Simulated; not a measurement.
# BeGe (built on the sites of a database entry of CaPb): from the cell to its phonons

Task: relax BeGe (built on the sites of a database entry of CaPb), then find its harmonic phonons.

Method: DFT PBE, scalar-relativistic, plane waves, norm-conserving pseudopotentials.

This is a report of a sequence of runs, with most program output left out.

The structure was built from a prototype and need not be the compound's stable phase.

### 1. The starting structure

Symmetry: P4/mmm, No. 123, tetragonal system. Conventional cell: a = 2.599 Å, b = 2.599 Å, c = 3.372 Å, α = 90.00°, β = 90.00°, γ = 90.00°. Be has 8 Ge at 2.49 Å nearest. Nearest to Ge lie 8 Be at 2.49 Å and 4 Ge at 2.60 Å. Farther neighbours are not listed.

### 2. Coarse relaxation

The start is far from rest, so a relaxation with loose tolerances brings it close first.

input.yaml

```yaml
crystal:
  lattice:
    - [2.59879, 0.0, 0.0]
    - [0.0, 2.59879, 0.0]
    - [0.0, 0.0, 3.37179]
  atoms:
    - { symbol: Be, position: [0.0, 0.0, 0.0] }
    - { symbol: Ge, position: [0.5, 0.5, 0.5] }
kpoints:
  mp_grid: { grid: [8, 8, 6] }
hamiltonian:
  xc: pbe
  pseudopotentials: { kind: nc }
scf:
  occupations: { method: gaussian, width: 0.1 }
output:
  forces: true
  stress: true
  eigenvalues: true
relax:
  adjacent_minimum: "off"
  f_tol: 0.05
  max_steps: 80
  cell: { stress_tol: 0.5 }
```

Launch:

```console
$ dft run input.yaml --threads 4 --pin off --max-ram 7168MiB --backend cpu --events-out ev --progress --plain --runs-dir out
```

Elapsed: 12 s, on 4 threads of Arm Neoverse V2, shared host; peak memory 0.49 GiB; 46 s of CPU time.

The steps of the relaxation:

```tsv
step	energy less that of the first step (eV)	largest force component (eV/Å)	pressure (GPa)	volume (Å³)
1	0.0000	0.0000	21.80	22.77
2	-0.2487	0.0000	6.07	25.62
3	-0.2774	0.0000	1.03	26.98
4	-0.2788	0.0000	0.12	27.28
5	-0.2791	0.0000	-0.05	27.32
6*	-0.2805	0.0000	0.07	27.32
```

Relaxation steps marked * repeat the geometry before them on a plane-wave basis chosen anew for their cell, so energy and pressure can jump there.

The run keeps the 16 symmetry operations that it works with, so distortions that break them were not tested.

```tsv
conventional cell, symmetrised	before	after	change
a (Å)	2.599	2.791	+7.4 %
b (Å)	2.599	2.791	+7.4 %
c (Å)	3.372	3.508	+4.1 %
volume (Å³/atom)	11.39	13.66	+20.0 %
```

The relaxed structure:

```
Be Ge
1.0
     2.79058    0.00000    0.00000
     0.00000    2.79058    0.00000
     0.00000    0.00000    3.50850
Be Ge
1 1
Cartesian
  0.0000 0.0000 0.0000
  1.3953 1.3953 1.7542
```

Numbers from this step:

* pressure: 0.07213 GPa
* volume per atom: 13.66 Å³
* gap on the k-mesh: 0 eV

In this step the volume went from 11.39 to 13.66 Å³/atom.

### 3. Bringing the structure to rest

The cell and atoms are relaxed, since residual forces and stress would shift the frequencies.

input.yaml

```yaml
crystal:
  lattice:
    - [2.7905798177, 0.0, 0.0]
    - [0.0, 2.7905798177, 0.0]
    - [0.0, 0.0, 3.5084981271]
  atoms:
    - { symbol: Be, position: [0.0, 0.0, 0.0] }
    - { symbol: Ge, position: [0.5, 0.5, 0.5] }
kpoints:
  mp_grid: { grid: [14, 14, 10] }
hamiltonian:
  xc: pbe
  pseudopotentials: { kind: nc }
scf:
  occupations: { method: gaussian, width: 0.1 }
output:
  forces: true
  stress: true
  eigenvalues: true
  write_density: true
  write_potential: true
  elf: true
  volumetric_format: npy
relax:
  adjacent_minimum: "off"
  f_tol: 0.005
  max_steps: 80
  cell: { stress_tol: 0.05 }
```

Run time: 28 s. Hardware: 4 threads; peak memory 0.78 GiB; 1.8 min of CPU time.

The steps of the relaxation:

```tsv
step	energy less that of the first step (eV)	largest force component (eV/Å)	pressure (GPa)	volume (Å³)
1	0.0000	0.0000	0.36	27.32
2	-0.0005	0.0000	-0.18	27.47
3	-0.0007	0.0000	-0.01	27.42
4*	-0.0007	0.0000	-0.01	27.42
```

Relaxation steps marked * repeat the geometry before them on a plane-wave basis chosen anew for their cell, so energy and pressure can jump there.

Forces are held to the 16 operations that the run works with; a distortion that breaks them can't arise in this run.

```tsv
conventional cell, symmetrised	before	after	change
a (Å)	2.791	2.786	-0.2 %
b (Å)	2.791	2.786	-0.2 %
c (Å)	3.508	3.532	+0.7 %
volume (Å³/atom)	13.66	13.71	+0.4 %
```

Final coordinates:

```cif
data_structure
_symmetry_space_group_name_H-M 'P 1'
_symmetry_Int_Tables_number 1
_cell_length_a 2.7863
_cell_length_b 2.7863
_cell_length_c 3.5322
_cell_angle_alpha 90.000
_cell_angle_beta 90.000
_cell_angle_gamma 90.000
_cell_volume 27.42
loop_
_atom_site_label
_atom_site_type_symbol
_atom_site_fract_x
_atom_site_fract_y
_atom_site_fract_z
_atom_site_occupancy
Be1 Be 0.00000 0.00000 0.00000 1
Ge2 Ge 0.50000 0.50000 0.50000 1
```

This step gave:

- pressure: -0.009987 GPa
- volume per atom: 13.71 Å³

Valence density in the ac plane at fractional y = 0.000, with atoms of Be within 0.2 Å of it. It is the smooth field of the valence electrons, not physical close to the nuclei.

Values in e/Å³, 17 rows by 14 columns, each cell a mean:
```
16  6  0  0  0  0  0  0  0  0  0  0  0  6
 0  0  0  0  0  0  0  0  0  0  0  0  0  0
 1  0  0  0  0  0  0  0  0  0  0  0  0  0
 0  0  0  0  0  0  0  0  0  0  0  0  0  0
 0  0  0  0  0  0  0  0  0  0  0  0  0  0
 0  0  0  0  0  0  0  0  0  0  0  0  0  0
 0  0  0  0  0  0  0  0  0  0  0  0  0  0
 0  0  0  0  0  0  0  0  0  0  0  0  0  0
 0  0  0  0  0  0  0  0  0  0  0  0  0  0
 0  0  0  0  0  0  0  0  0  0  0  0  0  0
 0  0  0  0  0  0  0  0  0  0  0  0  0  0
 0  0  0  0  0  0  0  0  0  0  0  0  0  0
 0  0  0  0  0  0  0  0  0  0  0  0  0  0
 1  0  0  0  0  0  0  0  0  0  0  0  0  0
 0  0  0  0  0  0  0  0  0  0  0  0  0  0
15  6  0  0  0  0  0  0  0  0  0  0  0  6
43 16  0  1  0  0  0  0  0  0  0  1  0 16
```
Columns run along a (2.8 Å), rows up along c (3.5 Å). Atoms in or near the plane, at fractional coordinates: Be at (0.00, 0.00).

ELF in the ac plane at fractional y = 0.000, with atoms of Be within 0.2 Å of it. It is the smooth field of the valence electrons, not physical close to the nuclei.

Ten even steps from '0' (0.0) to '9' (1.0):
```
98102444442018
31013444443101
00134444444310
22344444444432
33444444444443
33333344433333
12223333333222
11223333333221
11122333332211
11223333333221
12223333333222
33333344433333
33444444444443
22344444444432
00134444444310
31013444443101
98102444442018
89302444442039
```
Columns run along a (2.8 Å), rows up along c (3.5 Å). Atoms in or near the plane, at fractional coordinates: Be at (0.00, 0.00).

Electrostatic potential energy in the ac plane at fractional y = 0.000, with atoms of Be within 0.2 Å of it. With pseudopotentials it is smooth inside the atoms' cores, unlike the true potential.

Values in eV, 17 rows by 14 columns, each cell a mean:
```
-36 -36 -25  -6   5   9  12  12  12   9   5  -6 -25 -36
-28 -24 -12   1   6  10  12  12  12  10   6   1 -12 -24
 -8  -5   1   5   9  11  12  13  12  11   9   5   1  -5
  4   5   7   9  10  12  12  12  12  12  10   9   7   5
  9   9  10  11  11  12  12  12  12  12  11  11  10   9
 11  12  12  12  12  11  11  11  11  11  12  12  12  12
 13  12  12  12  11  11  10  10  10  11  11  12  12  12
 13  13  13  12  11  10  10  10  10  10  11  12  13  13
 13  13  13  12  11  10  10  10  10  10  11  12  13  13
 13  13  12  12  11  11  10  10  10  11  11  12  12  13
 12  12  12  12  12  11  11  11  11  11  12  12  12  12
  9   9  10  11  11  12  12  12  12  12  11  11  10   9
  5   5   7   9  10  12  12  12  12  12  10   9   7   5
 -7  -5   1   5   9  11  12  13  12  11   9   5   1  -5
-27 -23 -11   1   6  10  12  12  12  10   6   1 -11 -23
-36 -35 -24  -6   5   9  12  12  12   9   5  -6 -24 -35
-36 -36 -29  -9   4   8  11  12  11   8   4  -9 -29 -36
```
Columns run along a (2.8 Å; values clipped at the 3rd and 97th percentile), rows up along c (3.5 Å). Atoms in or near the plane, at fractional coordinates: Be at (0.00, 0.00).

In this step the volume went from 13.66 to 13.71 Å³/atom.

### 4. Relaxing to small forces for the phonons

Phonons need a cell at rest on their own settings, so the relaxation is repeated with tight tolerances on forces and stress on the k mesh and occupations of the first response run.

input.yaml

```yaml
crystal:
  lattice:
    - [2.7863119599, 0.0, 0.0]
    - [0.0, 2.7863119599, 0.0]
    - [0.0, 0.0, 3.532198454]
  atoms:
    - { symbol: Be, position: [0.0, 0.0, 0.0] }
    - { symbol: Ge, position: [0.5, 0.5, 0.5] }
kpoints:
  mp_grid: { grid: [16, 16, 12] }
hamiltonian:
  xc: pbe
  pseudopotentials: { kind: nc }
scf:
  occupations: { method: methfessel_paxton, width: 0.15 }
output:
  forces: true
  stress: true
  eigenvalues: true
relax:
  adjacent_minimum: "off"
  f_tol: 0.001
  max_steps: 60
  cell: { stress_tol: 0.01 }
```

Run time: 61 s. Hardware: 4 threads; peak memory 1.1 GiB; 4 min of CPU time.

The steps of the relaxation:

```tsv
step	energy less that of the first step (eV)	largest force component (eV/Å)	pressure (GPa)	volume (Å³)
1	0.0000	0.0000	0.08	27.42
2	0.0001	0.0000	0.02	27.43
3	-0.0006	0.0000	0.02	27.44
4	-0.0006	0.0000	0.01	27.44
5	-0.0006	0.0000	0.00	27.44
6*	-0.0006	0.0000	0.00	27.44
```

Relaxation steps marked * repeat the geometry before them on a plane-wave basis chosen anew for their cell, so energy and pressure can jump there. Relaxation step 2 was tried and not accepted.

Forces are held to the 16 operations that the run works with; a distortion that breaks them can't arise in this run.

```tsv
conventional cell, symmetrised	before	after	change
a (Å)	2.786	2.793	+0.3 %
b (Å)	2.786	2.793	+0.3 %
c (Å)	3.532	3.517	-0.4 %
volume (Å³/atom)	13.71	13.72	+0.1 %
```

Final coordinates:

```xyz
2
Lattice="2.7935 0.0000 0.0000 0.0000 2.7935 0.0000 0.0000 0.0000 3.5167" Properties=species:S:1:pos:R:3 pbc="T T T"
Be    0.0000    0.0000    0.0000
Ge    1.3967    1.3967    1.7583
```

Numbers from this step:

```yaml
pressure: 3.50e-4 GPa
volume_per_atom: 13.72 Å³
```

The forces vanish by symmetry and the pressure is 0.000 GPa, within the tolerances set. The cell now holds 13.72 Å³/atom.

### 5. Modes at Γ

The zone centre is the only wavevector solved here; it holds the modes that light can see, as far as symmetry allows. No field response is asked, since the mesh shows no gap.

input.yaml, the sections that differ from step 4:

```yaml
crystal:
  lattice:
    - [2.7934503562, 0.0, 0.0]
    - [0.0, 2.7934503562, 0.0]
    - [0.0, 0.0, 3.5166866879]
  atoms:
    - { symbol: Be, position: [0.0, 0.0, 0.0] }
    - { symbol: Ge, position: [0.5, 0.5, 0.5] }
output:
  eigenvalues: true
phonons:
  method: dfpt
# kpoints, hamiltonian, scf: as in step 4
# relax: removed
```

Run time: 2.2 min. Hardware: 4 threads; peak memory 3.6 GiB; 8.5 min of CPU time.

This step gave:

```
sum-rule residual before enforcement                    : 6.58e-5 eV/Å²
point group                                             : 4/mmm
highest optical mode at the zone centre (no LO-TO term) : 293.0 cm⁻¹
lowest optical zone-centre mode                         : 20.91 cm⁻¹
```

Patterns of degenerate modes are one choice out of their space. The modes at Γ (shares of kinetic energy by element, %):

```tsv
mode	frequency (cm⁻¹)	symmetry	Be %	Ge %
1	0.0	acoustic	11	89
2	0.0	acoustic	11	89
3	0.0	acoustic	11	89
4	20.9	Eu	89	11
5	20.9	Eu	89	11
6	293.0	A2u	89	11
```

Displacements in mode 5 (20.9 cm⁻¹), the largest set to 1:
```
Be1  1.00  0.00  0.00
Ge2 -0.12  0.00  0.00
```

Displacements in mode 6 (293.0 cm⁻¹), the largest set to 1:
```
Be1  0.00  0.00  1.00
Ge2  0.00  0.00 -0.12
```

Before it was imposed, the acoustic sum rule was missed by 6.6e-5 eV/Å². Small misses are needed for a sound result but don't prove that mesh and cutoff are converged. The lowest optical mode is real, 20.9 cm⁻¹.

### 6. What came out

| Quantity | Value |
| --- | --- |
| space group after relaxation (within 0.01 Å) | P4/mmm |
| volume per atom | 13.7 Å³ |
| electronic character | no gap on this mesh |
| highest optical mode at the zone centre (no LO-TO term) | 293 cm⁻¹ |
| lowest optical zone-centre mode | 20.9 cm⁻¹ |
| imaginary modes at Γ (the only wavevector solved) | none |

What this shows: The structure is stable against zone-centre distortions, since no mode there is imaginary; other wavevectors were not solved, so zone-boundary instabilities are untested. The optical modes at Γ span 21 to 293 cm⁻¹. No dispersion was computed. The highest mode in this list at Γ, 293.0 cm⁻¹, is mostly motion of Be (89 % of the kinetic energy). With no gap, or one that is small against the smearing, the frequencies hang on the k mesh and the smearing, most of all near Kohn anomalies. The starting cell was built on a prototype and not taken from a measurement, so the phase need not exist. These are harmonic frequencies at zero temperature: anharmonic shifts, linewidths and thermal expansion are left out.

[Logs are printed without paths, hosts, clocks, repeated set-up lines and the standing remarks that a program may print on its own settings, such as how far it seeks lower states.]

[Hosts, paths, dates, database ids (printed as entryN), source tags and the programs' standing remarks are cut or masked in the printed files.]
